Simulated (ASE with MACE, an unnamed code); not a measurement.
**Site preference of As in place of Si in Σ25 (430)[001] symmetric tilt boundary in Si with 11 % P, 4 of 8 solute atoms at the boundaries (76 atoms)**

At which site of Σ25 (430)[001] symmetric tilt boundary in Si with 11 % P, 4 of 8 solute atoms at the boundaries (76 atoms) does As in place of Si cost least, and what about the site decides it?

Program: the unnamed code. Level of theory: Kohn-Sham DFT, PBE, PAW (set soft_2), plane waves. Results are calculated unless marked as measured.

## (1) The structure

The cell holds 76 atoms: 68 Si and 8 P. Cell: a = 5.458 Å, b = 13.914 Å, c = 21.276 Å, α = 90.0°, β = 90.0°, γ = 101.3°. It derives from Si and P. Two grains of Si, mirror images, two boundaries a cell, the joint chosen and relaxed with the MACE-MP-0b2 potential; the cell scaled by Vegard's rule for 8 P among 76 atoms, 4 of them put at random on the 25 sites nearest the other grain and the rest on the 25 sites farthest from it; atoms relaxed with that potential at fixed cell. Lattice constants are starting values near those of PBE. Regions: lower grain, 41 atoms (35 Si and 6 P); upper grain, 35 atoms (33 Si and 2 P).

Limits known from the start: The cell is under 6 Å thick along one periodic direction, so every atom has periodic images of itself close by, which move with it and show among its neighbours and in g(r).

## (2) Single point at the start

The forces at the start show how far the geometry lies from a minimum of this functional.

input.yaml reads:

```yaml
crystal:
  lattice:
    - [5.45752, 0.0, 0.0]
    - [-2.72876, 13.64379, 0.0]
    - [0.0, 0.0, 21.27566]
  atoms:
    - { symbol: Si, position: [0.76508, 0.459, 0.99579] }
    - { symbol: P, position: [0.6595, 0.02605, 0.07173] }
    - { symbol: Si, position: [0.57681, 0.17214, 0.9887] }
    - { symbol: Si, position: [0.91539, 0.30998, 0.99525] }
    - { symbol: P, position: [0.42399, 0.87722, 0.0596] }
    - { symbol: Si, position: [0.49076, 0.4601, 0.08063] }
    - { symbol: Si, position: [0.30152, 0.5992, 0.06424] }
    - { symbol: Si, position: [0.62364, 0.741, 0.05866] }
    - { symbol: Si, position: [0.17622, 0.31617, 0.08622] }
    - { symbol: Si, position: [0.18027, 0.89789, 0.14393] }
    - { symbol: Si, position: [0.03791, 0.04231, 0.12656] }
    - { symbol: Si, position: [0.37121, 0.16918, 0.09303] }
    - { symbol: Si, position: [0.88203, 0.75477, 0.14824] }
    - { symbol: Si, position: [0.93727, 0.33789, 0.17711] }
    - { symbol: Si, position: [0.74697, 0.47688, 0.17001] }
    - { symbol: Si, position: [0.06281, 0.61607, 0.15737] }
    - { symbol: Si, position: [0.61595, 0.1978, 0.18819] }
    - { symbol: Si, position: [0.64477, 0.77653, 0.23772] }
    - { symbol: Si, position: [0.46819, 0.91879, 0.22814] }
    - { symbol: P, position: [0.79343, 0.06112, 0.21629] }
    - { symbol: Si, position: [0.3187, 0.63841, 0.24808] }
    - { symbol: Si, position: [0.3852, 0.21932, 0.27971] }
    - { symbol: Si, position: [0.191, 0.35807, 0.26784] }
    - { symbol: Si, position: [0.50431, 0.49973, 0.2582] }
    - { symbol: P, position: [0.05498, 0.08348, 0.30592] }
    - { symbol: Si, position: [0.0832, 0.65996, 0.33998] }
    - { symbol: Si, position: [0.90376, 0.80024, 0.32734] }
    - { symbol: Si, position: [0.22966, 0.93971, 0.31924] }
    - { symbol: Si, position: [0.75998, 0.52128, 0.34758] }
    - { symbol: Si, position: [0.82459, 0.10295, 0.40507] }
    - { symbol: Si, position: [0.64908, 0.23682, 0.37014] }
    - { symbol: Si, position: [0.93495, 0.38186, 0.35372] }
    - { symbol: Si, position: [0.48776, 0.9621, 0.41135] }
    - { symbol: P, position: [0.52857, 0.5403, 0.44229] }
    - { symbol: Si, position: [0.33307, 0.67823, 0.43685] }
    - { symbol: Si, position: [0.6614, 0.81727, 0.41683] }
    - { symbol: P, position: [0.19445, 0.41983, 0.44176] }
    - { symbol: Si, position: [0.24305, 0.97009, 0.50428] }
    - { symbol: Si, position: [0.04094, 0.10794, 0.51157] }
    - { symbol: Si, position: [0.32983, 0.27321, 0.43443] }
    - { symbol: Si, position: [0.93931, 0.82321, 0.5015] }
    - { symbol: Si, position: [0.74573, 0.02951, 0.9665] }
    - { symbol: Si, position: [0.43881, 0.88757, 0.95045] }
    - { symbol: Si, position: [0.48033, 0.46406, 0.91362] }
    - { symbol: Si, position: [0.29254, 0.60038, 0.93566] }
    - { symbol: Si, position: [0.61074, 0.74504, 0.94459] }
    - { symbol: Si, position: [0.16598, 0.32265, 0.90445] }
    - { symbol: Si, position: [0.1885, 0.90379, 0.86448] }
    - { symbol: Si, position: [0.02207, 0.04548, 0.87927] }
    - { symbol: Si, position: [0.34394, 0.18352, 0.89508] }
    - { symbol: Si, position: [0.87827, 0.76194, 0.85561] }
    - { symbol: Si, position: [0.9185, 0.34029, 0.81547] }
    - { symbol: Si, position: [0.73881, 0.48175, 0.82513] }
    - { symbol: Si, position: [0.05503, 0.62182, 0.84214] }
    - { symbol: Si, position: [0.59782, 0.19941, 0.80359] }
    - { symbol: Si, position: [0.64058, 0.78081, 0.76533] }
    - { symbol: Si, position: [0.45742, 0.92056, 0.77652] }
    - { symbol: Si, position: [0.77747, 0.05992, 0.78919] }
    - { symbol: Si, position: [0.3146, 0.64312, 0.75113] }
    - { symbol: Si, position: [0.35816, 0.21512, 0.71269] }
    - { symbol: P, position: [0.17872, 0.35918, 0.72431] }
    - { symbol: P, position: [0.49279, 0.50043, 0.73581] }
    - { symbol: Si, position: [0.03331, 0.07736, 0.69839] }
    - { symbol: Si, position: [0.07675, 0.6608, 0.65972] }
    - { symbol: Si, position: [0.89981, 0.8003, 0.67624] }
    - { symbol: Si, position: [0.22073, 0.9393, 0.68656] }
    - { symbol: Si, position: [0.75966, 0.51977, 0.64773] }
    - { symbol: Si, position: [0.7964, 0.0933, 0.60645] }
    - { symbol: Si, position: [0.61839, 0.23229, 0.62291] }
    - { symbol: Si, position: [0.9207, 0.37638, 0.6377] }
    - { symbol: Si, position: [0.47673, 0.95583, 0.59608] }
    - { symbol: Si, position: [0.50992, 0.53412, 0.56018] }
    - { symbol: Si, position: [0.33885, 0.67703, 0.56603] }
    - { symbol: Si, position: [0.66005, 0.81626, 0.58646] }
    - { symbol: Si, position: [0.19335, 0.39565, 0.55368] }
    - { symbol: Si, position: [0.34703, 0.25112, 0.54052] }
kpoints:
  mp_grid: { grid: [2, 1, 1] }
hamiltonian:
  xc: pbe
scf:
  occupations: { method: fermi_dirac, width: 0.025 }
output:
  forces: true
```

On the command line:

```
$ dft run input.yaml --threads 6 --pin off --max-ram 102400MiB --backend cuda --events-out ev --progress --plain --runs-dir out
```

Numbers of over 12 decimals in the logs are rounded to 6 here.

What it wrote:

```text
[...]
Pseudopotentials: kind: paw
Pseudopotential: Si, paw, valence charge 4, recommended cutoff 420 eV (normal), Si.paw
Pseudopotential: P, paw, valence charge 5, recommended cutoff 420 eV (normal), P.paw
[...]
device memory: the entry about to start is reckoned to put 7.6 GiB on a device that reports 73.9 GiB free
GPU FFT provider: cuFFT
GPU libraries: cuBLAS 13.8.2, cuFFT 12.4.0, cuSOLVER 12.3.4
Crystal: 76 atoms, lattice volume = 1584.212 Å³
Basis set: ecut = 420 eV, 30939 PW (Γ), exchange–correlation on 80×192×288 points (8 copies of the dense FFT grid, shifted against one another)
Bands: 232, of which v1, the nominal top of the filled ones, is band 156 counted from 1 (155 counted from 0)
Symmetry: 1 space group operations
Space group: P1 (ITA 1), of the structure as read, at distance tolerance 1.2e-4 Å
k-points: 2
[...]
Initial density: superposition of atomic densities (neutral atoms: chi_scale 0, normalization atom), corrected by the library's trained network
Initial wavefunctions: pseudopotential atomic-orbital guess
GPU buffer pool allocated for 552960 grid points (all kernels)
GPU transforms: local potential and band sums: pruned to the plane-wave sphere, on 40×96×144
[...]
SCF iter   1: F=—  HF=-49268.683949 eV  |F-HF|=—  |Δ(HF+E_count)|=         —  Δρ=4.14e-3  dr2=1.33e0  ethr=1.77e-3  ⟨swp⟩=8.5  Hψ=2657  notcnv=0  defer=69
preconditioner: auto → Resta (q_TF=auto, 2.081 Å⁻¹)  ε∞=5.5  [insulator: Δε(μ)=0.091 eV  Ē_g=7.752 eV  σ=0.025 eV  W_gap=0.71  n_scr=246 (ndim 8)  ℏωp=16.5 eV  f_vac=0.000  D(μ)=12.97/eV (n_scr^D=44)  ε∞_Penn≈5.5]
SCF iter   2: F=—  HF=-49268.547338 eV  |F-HF|=—  |Δ(HF+E_count)|=   1.37e-1  Δρ=1.99e-3  dr2=1.82e-1  ethr=4.27e-4  ⟨swp⟩=2.0  Hψ=558  notcnv=0  defer=106
SCF iter   3: F=—  HF=-49268.524434 eV  |F-HF|=—  |Δ(HF+E_count)|=   2.29e-2  Δρ=5.94e-4  dr2=2.27e-2  ethr=5.84e-5  ⟨swp⟩=4.0  Hψ=617  notcnv=0  defer=15
automatic band count: iteration 3 solves 180 bands in place of 232: the levels show a gap, and the empty bands left out lie too high to hold charge; the band table lists the bands solved (type scf.n_extra_bands for more)
SCF iter   4: F=—  HF=-49268.523173 eV  |F-HF|=—  |Δ(HF+E_count)|=   1.26e-3  Δρ=2.68e-4  dr2=4.65e-3  ethr=7.26e-6  ⟨swp⟩=3.0  Hψ=626  notcnv=0  defer=15
SCF iter   5: F=—  HF=-49268.526428 eV  |F-HF|=—  |Δ(HF+E_count)|=   3.26e-3  Δρ=1.05e-4  dr2=1.99e-3  ethr=1.49e-6  ⟨swp⟩=2.5  Hψ=510  notcnv=0  defer=15
[...]
SCF iter   9: F=—  HF=-49268.525520 eV  |F-HF|=—  |Δ(HF+E_count)|=   3.22e-7  Δρ=1.35e-6  dr2=1.07e-7  ethr=4.23e-10  ⟨swp⟩=2.5  Hψ=491  notcnv=0  defer=15
SCF iter  10: F=-49268.525520 eV  HF=-49268.525520 eV  |F-HF|=7.55e-9  |Δ(HF+E_count)|=   5.07e-8  Δρ=5.10e-7  dr2=2.31e-8  ethr=3.21e-11  ⟨swp⟩=6.0  Hψ=1279  notcnv=0
SCF 1 converged in 10 iterations: F = -49268.525520 eV  dr2 = 2.31e-8
[...]
SCF converged after 10 iterations
Free energy (F): -49268.525520 eV
Harris-Foulkes:  -49268.525520 eV  (|F-HF|=7.55e-9)
Internal energy: -49268.495062 eV  (E = F + TS)
E sigma→0 (E₀):  -49268.510291 eV
Entropy (-TS):   -0.030458 eV (-0.401 meV/atom)
Fermi energy:    6.478911 eV
--- Per-component energies (eV) ---
[...]
Σ components = -49268.525520   (vs F -49268.525520, Δ=0.00e0)
--- Forces (eV/Å), atoms counted from 1 ---
  atom   1  Si     0.24245351     0.13085730    -0.11507447
  atom   2  P      1.56614580    -0.32190910     0.69231500
  atom   3  Si    -0.06893525     0.12920333    -0.34287915
  atom   4  Si    -0.41105695     0.24381264     0.12883824
[...]
atom  76  Si    -0.27945550    -0.38771342    -0.04958751
  max |Σ_I F_I| component: 2.66e-5 eV/Å
```

Elapsed: 3.9 s, on 1 × NVIDIA H100 80GB HBM3 with 6 threads of AMD EPYC 7R13 (Zen 3), shared host; peak memory 1.2 GiB.

That memory is the host's; the program planned 7.6 GiB on the GPU.

The r.m.s. force at the start is 0.26 eV/Å.

## (3) Relaxation

The atoms are relaxed in the fixed cell, aiming at the force tolerance of the input.

input.yaml reads:

```yaml
crystal:
  lattice:
    - [5.45752, 0.0, 0.0]
    - [-2.72876, 13.64379, 0.0]
    - [0.0, 0.0, 21.27566]
  atoms:
    [... the 76 atom lines of step 2 ...]
kpoints:
  mp_grid: { grid: [2, 1, 1] }
hamiltonian:
  xc: pbe
scf:
  occupations: { method: fermi_dirac, width: 0.025 }
output:
  forces: true
relax:
  f_tol: 0.05
  max_steps: 150
```

What it wrote:

```text
[...]
GPU FFT provider: cuFFT
GPU libraries: cuBLAS 13.8.2, cuFFT 12.4.0, cuSOLVER 12.3.4
Crystal: 76 atoms, lattice volume = 1584.212 Å³
Basis set: ecut = 420 eV, 30939 PW (Γ), exchange–correlation on 80×192×288 points (8 copies of the dense FFT grid, shifted against one another)
Bands: 232, of which v1, the nominal top of the filled ones, is band 156 counted from 1 (155 counted from 0)
Symmetry: 1 space group operations
[...]
k-points: 2
[...]
GPU buffer pool allocated for 552960 grid points (all kernels)
[...]
SCF iter   1: F=—  HF=-49268.683977 eV  |F-HF|=—  |Δ(HF+E_count)|=         —  Δρ=4.14e-3  dr2=1.33e0  ethr=1.77e-3  ⟨swp⟩=8.5  Hψ=2657  notcnv=0  defer=69
[...]
SCF iter   6: F=—  HF=-49268.525486 eV  |F-HF|=—  |Δ(HF+E_count)|=   3.02e-5  Δρ=3.91e-5  dr2=8.59e-5  ethr=6.68e-7  ⟨swp⟩=2.0  Hψ=430  notcnv=0  defer=119
SCF iter   7: F=-49268.525515 eV  HF=-49268.525515 eV  |F-HF|=6.52e-8  |Δ(HF+E_count)|=   2.87e-5  Δρ=1.57e-5  dr2=9.65e-6  ethr=2.00e-8  ⟨swp⟩=5.0  Hψ=1355  notcnv=0
SCF 1 converged in 7 iterations: F = -49268.525515 eV  dr2 = 9.65e-6
[...]
relax step   1: F+E_penalty+E_count = -49268.52551459 eV  Δ(F+E_penalty+E_count) = +0.000e0 eV  max|allowed force component| = 1.566e0 eV/Å  Δτ_max = 0.0000 Å  (7 SCF iters, dr2 threshold 6.25e-5 eV, accepted)
[... from here on, the SCF cycles and remarks between the steps are left out ...]
relax step   2: F+E_penalty+E_count = -49269.64482300 eV  Δ(F+E_penalty+E_count) = -1.119e0 eV  max|allowed force component| = 7.243e-1 eV/Å  Δτ_max = 0.1919 Å  (6 SCF iters, dr2 threshold 1.00e-4 eV, accepted)
relax step   3: F+E_penalty+E_count = -49270.12323799 eV  Δ(F+E_penalty+E_count) = -4.784e-1 eV  max|allowed force component| = 5.931e-1 eV/Å  Δτ_max = 0.1934 Å  (6 SCF iters, dr2 threshold 3.28e-5 eV, accepted)
relax step   4: F+E_penalty+E_count = -49270.38726240 eV  Δ(F+E_penalty+E_count) = -2.640e-1 eV  max|allowed force component| = 5.498e-1 eV/Å  Δτ_max = 0.2000 Å  (7 SCF iters, dr2 threshold 7.52e-5 eV, accepted)
relax step   5: F+E_penalty+E_count = -49270.58144168 eV  Δ(F+E_penalty+E_count) = -1.942e-1 eV  max|allowed force component| = 3.192e-1 eV/Å  Δτ_max = 0.1400 Å  (7 SCF iters, dr2 threshold 1.00e-4 eV, accepted)
relax step   6: F+E_penalty+E_count = -49270.69520727 eV  Δ(F+E_penalty+E_count) = -1.138e-1 eV  max|allowed force component| = 1.801e-1 eV/Å  Δτ_max = 0.2000 Å  (7 SCF iters, dr2 threshold 3.43e-5 eV, accepted)
relax step   7: F+E_penalty+E_count = -49270.59182157 eV  Δ(F+E_penalty+E_count) = +1.034e-1 eV  max|allowed force component| = 7.608e-1 eV/Å  Δτ_max = 0.1560 Å  (7 SCF iters, dr2 threshold 1.03e-5 eV, rejected (line search))
relax step   8: F+E_penalty+E_count = -49270.72977671 eV  Δ(F+E_penalty+E_count) = -3.457e-2 eV  max|allowed force component| = 4.058e-2 eV/Å  Δτ_max = 0.0625 Å  (10 SCF iters, accepted)
SCF converged after 10 iterations
Free energy (F): -49270.729777 eV
[...]
Internal energy: -49270.694980 eV  (E = F + TS)
E sigma→0 (E₀):  -49270.712378 eV
Entropy (-TS):   -0.034797 eV (-0.458 meV/atom)
Fermi energy:    6.433077 eV
[...]
Σ components = -49270.729777   (vs F -49270.729777, Δ=0.00e0)
--- Forces (eV/Å), atoms counted from 1 ---
  atom   1  Si     0.00951093     0.00727653    -0.00672964
  atom   2  P     -0.03352111     0.01815250     0.02451104
  atom   3  Si     0.01187489    -0.00134864     0.00456208
  atom   4  Si     0.00127384     0.00467939    -0.00481176
[...]
atom  76  Si    -0.00396710     0.00386876     0.00620960
  max |Σ_I F_I| component: 2.86e-5 eV/Å
--- Relaxed structure (8 steps of the walk, 7 accepted, 0 SCFs on fresh bases) ---
  F+E_penalty+E_count = -49270.72977671 eV   max|allowed force component| = 4.058e-2 eV/Å
  atoms:
    - { symbol: Si, position: [0.770254, 0.470687, 0.990155] }
    - { symbol: P, position: [0.730870, 0.017441, 0.060875] }
    - { symbol: Si, position: [0.548451, 0.181076, 0.984041] }
    - { symbol: Si, position: [0.892041, 0.317871, 0.991773] }
[...]
- { symbol: Si, position: [0.320393, 0.238521, 0.538301] }
```

Elapsed: 11 s, on 1 × NVIDIA H100 80GB HBM3 with 6 threads; peak memory 1.3 GiB.

That memory is the host's; the program planned 7.6 GiB on the GPU.

The relaxation converged after 8 steps, 2.20 eV below its start, with a largest force component of 0.041 eV/Å.

## (4) Single point at the relaxed geometry

The electronic structure is read at the final geometry, in a run of its own.

input.yaml reads:

```yaml
crystal:
  lattice:
    - [5.45752, 0.0, 0.0]
    - [-2.72876, 13.64379, 0.0]
    - [0.0, 0.0, 21.27566]
  atoms:
    - { symbol: Si, position: [0.77025, 0.47069, 0.99015] }
    - { symbol: P, position: [0.73087, 0.01744, 0.06088] }
    - { symbol: Si, position: [0.54845, 0.18108, 0.98404] }
    - { symbol: Si, position: [0.89204, 0.31787, 0.99177] }
    - { symbol: P, position: [0.45802, 0.87956, 0.06167] }
    - { symbol: Si, position: [0.49995, 0.46298, 0.07807] }
    [... 64 atom lines left out ...]
    - { symbol: Si, position: [0.45741, 0.94872, 0.60077] }
    - { symbol: Si, position: [0.46353, 0.54311, 0.56066] }
    - { symbol: Si, position: [0.26946, 0.69388, 0.54827] }
    - { symbol: Si, position: [0.63557, 0.80916, 0.58548] }
    - { symbol: Si, position: [0.18575, 0.38957, 0.5499] }
    - { symbol: Si, position: [0.32039, 0.23852, 0.5383] }
kpoints:
  mp_grid: { grid: [2, 1, 1] }
hamiltonian:
  xc: pbe
scf:
  occupations: { method: fermi_dirac, width: 0.025 }
output:
  forces: true
  stress: true
  populations: true
  dos:
    method: { smearing: { sigma: 0.08 } }
    de: 0.1
    projected:
      site_lists:
        P: [P]
        Si: [Si]
        lower_grain: [0, 1, 2, 3, 4, 5, 6, 7, 8, 9, 10, 11, 12, 13, 14, 15, 16, 17, 18, 19, 20, 21, 22, 23, 24, 25, 26, 27, 28, 29, 30, 31, 32, 33, 34, 35, 36, 37, 38, 39, 40]
        upper_grain: [41, 42, 43, 44, 45, 46, 47, 48, 49, 50, 51, 52, 53, 54, 55, 56, 57, 58, 59, 60, 61, 62, 63, 64, 65, 66, 67, 68, 69, 70, 71, 72, 73, 74, 75]
  eigenvalues: true
  write_density: true
  write_potential: true
  volumetric_format: npy
```

What it wrote:

```text
[...]
GPU FFT provider: cuFFT
GPU libraries: cuBLAS 13.8.2, cuFFT 12.4.0, cuSOLVER 12.3.4
Crystal: 76 atoms, lattice volume = 1584.212 Å³
Basis set: ecut = 420 eV, 30939 PW (Γ), exchange–correlation on 80×192×288 points (8 copies of the dense FFT grid, shifted against one another)
Bands: 232, of which v1, the nominal top of the filled ones, is band 156 counted from 1 (155 counted from 0)
Symmetry: 1 space group operations
[...]
k-points: 2
[...]
GPU buffer pool allocated for 552960 grid points (all kernels)
[...]
SCF iter   1: F=—  HF=-49270.835549 eV  |F-HF|=—  |Δ(HF+E_count)|=         —  Δρ=3.80e-3  dr2=9.79e-1  ethr=1.77e-3  ⟨swp⟩=9.0  Hψ=2771  notcnv=0  defer=46
[...]
SCF iter  11: F=-49270.729788 eV  HF=-49270.729788 eV  |F-HF|=4.11e-8  |Δ(HF+E_count)|=  9.17e-10  Δρ=3.19e-7  dr2=4.53e-8  ethr=3.21e-11  ⟨swp⟩=26.0  Hψ=4666  notcnv=0
SCF 1 converged in 11 iterations: F = -49270.729788 eV  dr2 = 4.53e-8
[...]
SCF converged after 11 iterations
Free energy (F): -49270.729788 eV
[...]
Internal energy: -49270.694991 eV  (E = F + TS)
E sigma→0 (E₀):  -49270.712389 eV
Entropy (-TS):   -0.034797 eV (-0.458 meV/atom)
Fermi energy:    6.433055 eV
[...]
--- Forces (eV/Å), atoms counted from 1 ---
  atom   1  Si     0.00990477     0.00682951    -0.00519451
  atom   2  P     -0.03412614     0.01889105     0.02279290
  atom   3  Si     0.01194827    -0.00213065     0.00490358
  atom   4  Si     0.00114036     0.00520387    -0.00372090
  atom   5  P      0.03634416    -0.00682562    -0.01099222
  atom   6  Si     0.01176454    -0.00323225    -0.00990264
  atom   7  Si     0.00295494    -0.00151487     0.01665892
  atom   8  Si     0.00222030     0.01282678    -0.00203672
  atom   9  Si    -0.01388110     0.01035349     0.01830722
  atom  10  Si    -0.00047685    -0.01122940    -0.01635270
  atom  11  Si     0.00247197     0.00281988    -0.00975028
  atom  12  Si    -0.00599919    -0.01993608    -0.00191326
  atom  13  Si    -0.01552260    -0.00058572     0.00660158
  atom  14  Si     0.00048120    -0.00977016    -0.00680655
[...]
atom  75  Si     0.01270735    -0.00478509    -0.02668774
  atom  76  Si    -0.00415400     0.00465292     0.00636465
  max |Σ_I F_I| component: 9.32e-6 eV/Å
--- Stress (GPa, compression-positive) ---
       -0.410895       0.741421       0.717158
        0.741421      -0.919773      -0.679061
        0.717158      -0.679061      -1.945181
  P = ⅓ Tr σ = -1.0919 GPa (-10.919 kbar)
--- Band table (eV) ---
[...]
--- Löwdin populations: 76 sites ---
  site symbol       q [e]
     0     Si      4.1139
     1      P      5.0632
     2     Si      3.9420
[...]
75     Si      3.9996
  spilling = 0.011348 (of n_electrons = 312.000000)
```

The job ended after 4.2 s (1 × NVIDIA H100 80GB HBM3 with 6 threads; peak memory 1.4 GiB; 6.4 s of CPU time).

That memory is the host's; the program planned 8.5 GiB on the GPU.

Numbers from this run:

| Item | Value |
| --- | --- |
| free energy | -49270.7298 eV |
| free energy per atom | -648.2991 eV/atom |
| SCF cycles | 11 |
| pressure | -1.092 GPa |
| r.m.s. force component | 0.01156 eV/Å |
| longest force | 0.04844 eV/Å |
| Fermi energy | 6.433 eV |
| levels partly filled by over 2 per cent | 2 |
| spilling of the projection | 0.01135 |

(Continued in part 2 of 3.)

[Logs are printed without paths, hosts, clocks, repeated set-up lines and the standing remarks that a program may print on its own settings, such as how far it seeks lower states.]

[Hosts, paths, dates, database ids (printed as entryN), source tags and the programs' standing remarks are cut or masked in the printed files.]
